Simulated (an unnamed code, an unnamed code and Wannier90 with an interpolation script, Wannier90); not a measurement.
# From a coarse GW mesh to bands everywhere: BaTiO3 (P4mm), part 2 of 3

Wanted: quasiparticle gap and band widths of BaTiO3 (P4mm) over the whole zone.

unnamed code; LDA, Wannier functions and G0W0, plane waves, PAW. Known limits of the many-body steps: not at the basis limit; no spin-orbit coupling; coarse k mesh.

So far. Step 2 (LDA bands): The gap is indirect, with the least direct gap 0.25 eV higher.

The database entry behind the starting cell differs from later determinations by our own check (c/a about 0.6 % short), so it need not match the best structure at ambient conditions.

## 4. Wannier functions by Wannier90 (O:2p Ti:3d) on 8×8×8

Localised functions give a small Hamiltonian that interpolates between mesh points at no cost.

This step: maximally localised Wannier functions from the overlaps of LDA states (plane waves, PAW).

w.win reads:

```
num_iter = 1200
conv_tol = 1.0e-8
conv_window = 5
dis_num_iter = 4000
dis_conv_tol = 1.0e-8
dis_mix_ratio = 0.7
write_hr = true
use_ws_distance = false
num_print_cycles = 50
! dft wannier90 interface
! projections by site (counted from 0) and shell: 2 2P, 3 2P, 4 2P, 1 3D
! states of the run's bands (counted from 1): 1-31
num_bands = 31
num_wann  = 14
dis_win_min = 5.26
dis_win_max = 18.61
dis_froz_min = 5.26
dis_froz_max = 14.06
guiding_centres = true

begin unit_cell_cart
Ang
                   3.9998                      0.0                      0.0
                      0.0                   3.9998                      0.0
                      0.0                      0.0                    4.018
end unit_cell_cart

begin atoms_frac
Ba                       0.0                      0.0                      0.0
Ti                       0.5                      0.5                     0.49
O                        0.5                      0.5                    0.019
O                        0.5                      0.0                    0.517
O                        0.0                      0.5                    0.517
end atoms_frac

mp_grid = 8 8 8

[... the mesh's points ...]
```

Started as:

```
> OMP_NUM_THREADS=1 mpirun -n 8 wannier90.x w > wannier90.x.log
```

Log:

```text
TEM
                                    ------

                              Lattice Vectors (Ang)
                    a_1     3.999800   0.000000   0.000000
                    a_2     0.000000   3.999800   0.000000
                    a_3     0.000000   0.000000   4.018000

                   Unit Cell Volume:      64.28157  (Ang^3)

                        Reciprocal-Space Vectors (Ang^-1)
                    b_1     1.570875   0.000000   0.000000
                    b_2     0.000000   1.570875   0.000000
                    b_3     0.000000   0.000000   1.563759

 *----------------------------------------------------------------------------*
 |   Site       Fractional Coordinate          Cartesian Coordinate (Ang)     |
 +----------------------------------------------------------------------------+
 | ba   1   0.00000   0.00000   0.00000   |    0.00000   0.00000   0.00000    |
 | ti   1   0.50000   0.50000   0.49000   |    1.99990   1.99990   1.96882    |
 | o    1   0.50000   0.50000   0.01900   |    1.99990   1.99990   0.07634    |
 | o    2   0.50000   0.00000   0.51700   |    1.99990   0.00000   2.07731    |
 | o    3   0.00000   0.50000   0.51700   |    0.00000   1.99990   2.07731    |
 *----------------------------------------------------------------------------*
                                ------------
                                K-POINT GRID
                                ------------

             Grid size =  8 x  8 x  8      Total points =  512

 *---------------------------------- MAIN ------------------------------------*
 |  Number of Wannier Functions               :                14             |
 |  Number of Objective Wannier Functions     :                14             |
 |  Number of input Bloch states              :                31             |
 |  Output verbosity (1=low, 5=high)          :                 1             |
 |  Timing Level (1=low, 5=high)              :                 1             |
 |  Optimisation (0=memory, 3=speed)          :                 3             |
 |  Length Unit                               :               Ang             |
 |  Post-processing setup (write *.nnkp)      :                 F             |
 |  Using Gamma-only branch of algorithms     :                 F             |
 *----------------------------------------------------------------------------*
 *------------------------------- WANNIERISE ---------------------------------*
 |  Total number of iterations                :              1200             |
 |  Number of CG steps before reset           :                 5             |
 |  Trial step length for line search         :             2.000             |
 |  Convergence tolerence                     :         0.100E-07             |
 |  Convergence window                        :                 5             |
 |  Iterations between writing output         :                50             |
 |  Iterations between backing up to disk     :               100             |
 |  Write r^2_nm to file                      :                 F             |
 |  Write xyz WF centres to file              :                 F             |
 |  Write on-site energies <0n|H|0n> to file  :                 F             |
 |  Use guiding centre to control phases      :                 T             |
 |  Use phases for initial projections        :                 F             |
 |  Iterations before starting guiding centres:                 0             |
 |  Iterations between using guiding centres  :                 1             |
 *----------------------------------------------------------------------------*
 *------------------------------- DISENTANGLE --------------------------------*
 |  Using band disentanglement                :                 T             |
 |  Total number of iterations                :              4000             |
 |  Mixing ratio                              :             0.700             |
 |  Convergence tolerence                     :         1.000E-08             |
 |  Convergence window                        :                 3             |
 *----------------------------------------------------------------------------*
 *-------------------------------- PLOTTING ----------------------------------*
 |  Plotting Hamiltonian in WF basis          :                 T             |
 *----------------------------------------------------------------------------*

 *---------------------------------- K-MESH ----------------------------------*
 +----------------------------------------------------------------------------+
 |                    Distance to Nearest-Neighbour Shells                    |
 |                    ------------------------------------                    |
 |          Shell             Distance (Ang^-1)          Multiplicity         |
 |          -----             -----------------          ------------         |
 |             1                   0.195470                      2            |
 |             2                   0.196359                      4            |
 |             3                   0.277066                      8            |
 |             4                   0.277694                      4            |
 |             5                   0.339592                      8            |
[...]
Reading projections from w.amn : dft wannier90 interface

 *------------------------------- DISENTANGLE --------------------------------*
 +----------------------------------------------------------------------------+
 |                              Energy  Windows                               |
 |                              ---------------                               |
 |                   Outer:    5.26000  to   18.61000  (eV)                   |
 |                   Inner:    5.26000  to   14.06000  (eV)                   |
 +----------------------------------------------------------------------------+
   Number of target bands to extract:   14

                   Unitarised projection of Wannier functions
                   ------------------------------------------
   A_mn = <psi_m|g_n> --> S = A.A^+ --> U = S^-1/2.A
   In dis_project... done
   Using an inner window (linner = T)
   In dis_proj_froz... done

                   Extraction of optimally-connected subspace
                   ------------------------------------------
 +---------------------------------------------------------------------+<-- DIS
 |  Iter     Omega_I(i-1)      Omega_I(i)      Delta (frac.)           |<-- DIS
 +---------------------------------------------------------------------+<-- DIS
       1      14.93953057      14.87357075       4.435E-03              <-- DIS
       2      14.88273083      14.84277972       2.692E-03              <-- DIS
       3      14.84964695      14.82109936       1.926E-03              <-- DIS
      50      14.73395002      14.73394504       3.377E-07              <-- DIS

             <<<      Delta < 1.000E-08  over  3 iterations     >>>
             <<< Disentanglement convergence criteria satisfied >>>

        Final Omega_I    14.73392753 (Ang^2)

 +----------------------------------------------------------------------------+

 Writing checkpoint file w.chk... done

 *------------------------------- WANNIERISE ---------------------------------*
 +--------------------------------------------------------------------+<-- CONV
 | Iter  Delta Spread     RMS Gradient      Spread (Ang^2)      Time  |<-- CONV
 +--------------------------------------------------------------------+<-- CONV

 ------------------------------------------------------------------------------
 Initial State
  WF centre and spread    1  (  1.999900,  1.999900,  0.055420 )     0.85176038
  WF centre and spread    2  (  1.999900,  1.999900,  0.073602 )     1.34747675
  WF centre and spread    3  (  1.999900,  1.999900,  0.073602 )     1.34747675
  WF centre and spread    4  (  1.999900, -0.000000,  2.086257 )     1.34315960
  WF centre and spread    5  (  1.999900,  0.000000,  2.091738 )     1.34566865
  WF centre and spread    6  (  1.999900,  0.000000,  2.085774 )     0.84784485
  WF centre and spread    7  (  0.000000,  1.999900,  2.086257 )     1.34315960
  WF centre and spread    8  ( -0.000000,  1.999900,  2.085774 )     0.84784485
  WF centre and spread    9  ( -0.000000,  1.999900,  2.091738 )     1.34566865
  WF centre and spread   10  (  1.999900,  1.999900,  1.989368 )     0.78377928
[...]
Sum of centres and spreads ( 21.998900, 21.998900, 22.569651 )    15.22946381

      0     0.152E+02     0.0000000000       15.2294638130       0.52  <-- CONV
        O_D=      0.0015101 O_OD=      0.4940261 O_TOT=     15.2294638 <-- SPRD
 ------------------------------------------------------------------------------
 Cycle:      1
[...]
Sum of centres and spreads ( 21.998900, 21.998900, 22.569660 )    15.17194164

      1    -0.575E-01     0.1112022522       15.1719416360       0.54  <-- CONV
        O_D=      0.0014411 O_OD=      0.4365730 O_TOT=     15.1719416 <-- SPRD
 Delta: O_D= -0.6903962E-04 O_OD= -0.5745314E-01 O_TOT= -0.5752218E-01 <-- DLTA
 ------------------------------------------------------------------------------
 Cycle:     50
[...]
Sum of centres and spreads ( 21.998900, 21.998900, 22.569795 )    15.03964257

     50    -0.434E-08     0.0000478524       15.0396425719       1.17  <-- CONV
        O_D=      0.0006599 O_OD=      0.3050552 O_TOT=     15.0396426 <-- SPRD
 Delta: O_D= -0.1656816E-08 O_OD= -0.2683768E-08 O_TOT= -0.4340583E-08 <-- DLTA
 ------------------------------------------------------------------------------

             <<<     Delta < 1.000E-08  over  5 iterations     >>>
             <<< Wannierisation convergence criteria satisfied >>>

 Final State
[...]
WF centre and spread   10  (  1.999900,  1.999900,  1.992596 )     0.79378165
  WF centre and spread   11  (  1.999900,  1.999900,  1.957910 )     1.01524311
  WF centre and spread   12  (  1.999900,  1.999900,  1.957910 )     1.01524311
  WF centre and spread   13  (  1.999900,  1.999900,  1.969234 )     0.74085592
  WF centre and spread   14  (  1.999900,  1.999900,  1.962120 )     1.01392487
  Sum of centres and spreads ( 21.998900, 21.998900, 22.569795 )    15.03964257

         Spreads (Ang^2)       Omega I      =    14.733927534
        ================       Omega D      =     0.000659879
                               Omega OD     =     0.305055155
    Final Spread (Ang^2)       Omega Total  =    15.039642567
 ------------------------------------------------------------------------------

 Writing checkpoint file w.chk... done

 *---------------------------------------------------------------------------*
 |                               PLOTTING                                    |
 *---------------------------------------------------------------------------*

 All done: wannier90 exiting
```

Hardware: 8 MPI ranks of Arm Neoverse V2, shared host.

This step gave:

```
gauge-invariant spread     : 14.73 Å²
diagonal spread            : 6.60e-4 Å²
off-diagonal spread        : 0.3051 Å²
total spread               : 15.04 Å²
disentanglement steps      : 73
r.m.s. interpolation error : 1.15e-4 eV
r.m.s. error near the gap  : 1.14e-4 eV
```

Near the gap the model misses directly solved bands by 0.1 meV r.m.s. and by 1 meV at most in the window tested. This tests the starting bands, not the corrections carried with them.

Wannier functions, by row:

| function | x (Å) | y (Å) | z (Å) | spread (Å²) | nearest atom | distance (Å) |
| --- | --- | --- | --- | --- | --- | --- |
| 1 | 2 | 2 | 0.055 | 0.828 | O3 | 0.021 |
| 2 | 2 | 2 | 0.073 | 1.333 | O3 | 0.003 |
| 3 | 2 | 2 | 0.073 | 1.333 | O3 | 0.003 |
| 4 | 2 | 0 | 2.086 | 1.329 | O4 | 0.008 |
| 5 | 2 | 0 | 2.092 | 1.331 | O4 | 0.015 |
| 6 | 2 | 0 | 2.087 | 0.824 | O4 | 0.009 |
| 7 | 0 | 2 | 2.086 | 1.329 | O5 | 0.008 |
| 8 | 0 | 2 | 2.087 | 0.824 | O5 | 0.009 |
| 9 | 0 | 2 | 2.092 | 1.331 | O5 | 0.015 |
| 10 | 2 | 2 | 1.993 | 0.794 | Ti2 | 0.024 |
| 11 | 2 | 2 | 1.958 | 1.015 | Ti2 | 0.011 |
| 12 | 2 | 2 | 1.958 | 1.015 | Ti2 | 0.011 |
| 13 | 2 | 2 | 1.969 | 0.741 | Ti2 | 0 |
| 14 | 2 | 2 | 1.962 | 1.014 | Ti2 | 0.007 |

Frozen up to 4.14 eV; above it the model need not follow the bands. The electronic bands at the labelled points (eV, zero at the valence-band top):

| point | band 17 | band 18 | band 19 | band 20 | band 21 | band 22 | band 23 | band 24 |
| --- | --- | --- | --- | --- | --- | --- | --- | --- |
| Γ | -1.17 | -0.26 | -0.25 | -0.25 | 1.74 | 1.96 | 1.96 | 4.06 |
| halfway | -1.55 | -1.22 | -0.64 | -0.54 | 2.01 | 2.71 | 2.73 | 4.12 |
| X | -1.84 | -1.74 | -0.91 | -0.80 | 2.07 | 3.49 | 3.53 | 4.11 |
| halfway | -1.48 | -1.44 | -1.05 | -0.48 | 2.77 | 3.54 | 3.63 | 4.69 |
| M | -1.74 | -0.93 | -0.93 | -0.05 | 3.55 | 3.55 | 3.94 | 4.79 |
| halfway | -1.71 | -1.10 | -0.89 | -0.47 | 2.65 | 2.84 | 3.07 | 4.64 |
| Γ | -1.17 | -0.26 | -0.25 | -0.25 | 1.74 | 1.96 | 1.96 | 4.06 |
| halfway | -1.59 | -1.26 | -0.48 | -0.48 | 1.80 | 2.82 | 2.82 | 4.05 |
| Z | -1.94 | -1.94 | -0.67 | -0.67 | 1.87 | 3.55 | 3.55 | 4.06 |
| halfway | -1.40 | -1.27 | -1.08 | -0.56 | 2.77 | 3.56 | 3.63 | 4.72 |
| R | -1.71 | -0.87 | -0.85 | -0.13 | 3.52 | 3.58 | 3.93 | 4.93 |
| halfway | -2.46 | -0.56 | -0.51 | -0.10 | 3.82 | 3.83 | 4.05 | 6.43 |
| A | -2.37 | -0.08 | -0.08 | 0.00 | 4.18 | 4.18 | 4.18 | 7.58 |
| halfway | -2.15 | -0.88 | -0.64 | -0.57 | 3.27 | 3.71 | 3.75 | 5.96 |
| Z | -1.94 | -1.94 | -0.67 | -0.67 | 1.87 | 3.55 | 3.55 | 4.06 |
| jump to X | -1.84 | -1.74 | -0.91 | -0.80 | 2.07 | 3.49 | 3.53 | 4.11 |
| halfway | -1.38 | -1.38 | -1.14 | -0.55 | 2.87 | 3.51 | 3.64 | 4.74 |
| R | -1.71 | -0.87 | -0.85 | -0.13 | 3.52 | 3.58 | 3.93 | 4.93 |
| jump to M | -1.74 | -0.93 | -0.93 | -0.05 | 3.55 | 3.55 | 3.94 | 4.79 |
| halfway | -2.49 | -0.60 | -0.60 | -0.02 | 3.84 | 3.84 | 4.06 | 6.29 |
| A | -2.37 | -0.08 | -0.08 | 0.00 | 4.18 | 4.18 | 4.18 | 7.58 |

The same for Kohn-Sham, solved directly:

| point | band 17 | band 18 | band 19 | band 20 | band 21 | band 22 | band 23 | band 24 |
| --- | --- | --- | --- | --- | --- | --- | --- | --- |
| Γ | -1.17 | -0.26 | -0.25 | -0.25 | 1.74 | 1.96 | 1.96 | 4.06 |
| X | -1.84 | -1.74 | -0.91 | -0.80 | 2.07 | 3.49 | 3.53 | 4.11 |
| M | -1.74 | -0.93 | -0.93 | -0.05 | 3.55 | 3.55 | 3.94 | 4.76 |
| Γ | -1.17 | -0.26 | -0.25 | -0.25 | 1.74 | 1.96 | 1.96 | 4.06 |
| Z | -1.94 | -1.94 | -0.67 | -0.67 | 1.87 | 3.55 | 3.55 | 4.06 |
| R | -1.71 | -0.87 | -0.85 | -0.13 | 3.52 | 3.58 | 3.93 | 4.89 |
| A | -2.37 | -0.08 | -0.08 | 0.00 | 4.18 | 4.18 | 4.18 | 6.59 |
| Z | -1.94 | -1.94 | -0.67 | -0.67 | 1.87 | 3.55 | 3.55 | 4.06 |
| X | -1.84 | -1.74 | -0.91 | -0.80 | 2.07 | 3.49 | 3.53 | 4.11 |
| R | -1.71 | -0.87 | -0.85 | -0.13 | 3.52 | 3.58 | 3.93 | 4.89 |
| M | -1.74 | -0.93 | -0.93 | -0.05 | 3.55 | 3.55 | 3.94 | 4.76 |
| A | -2.37 | -0.08 | -0.08 | 0.00 | 4.18 | 4.18 | 4.18 | 6.59 |

(Continued in part 3 of 3.)

[Paths, hosts, dates, memory and timing lines, banners, echoed tables and standing remarks are left out of the program output.]

[Logs are printed without paths, hosts, clocks, repeated set-up lines and the standing remarks that a program may print on its own settings, such as how far it seeks lower states.]

[Runs of the session that timed out or met a known fault of the program may be left out.]

[Hosts, paths, dates, database ids (printed as entryN), source tags and the programs' standing remarks are cut or masked in the printed files.]
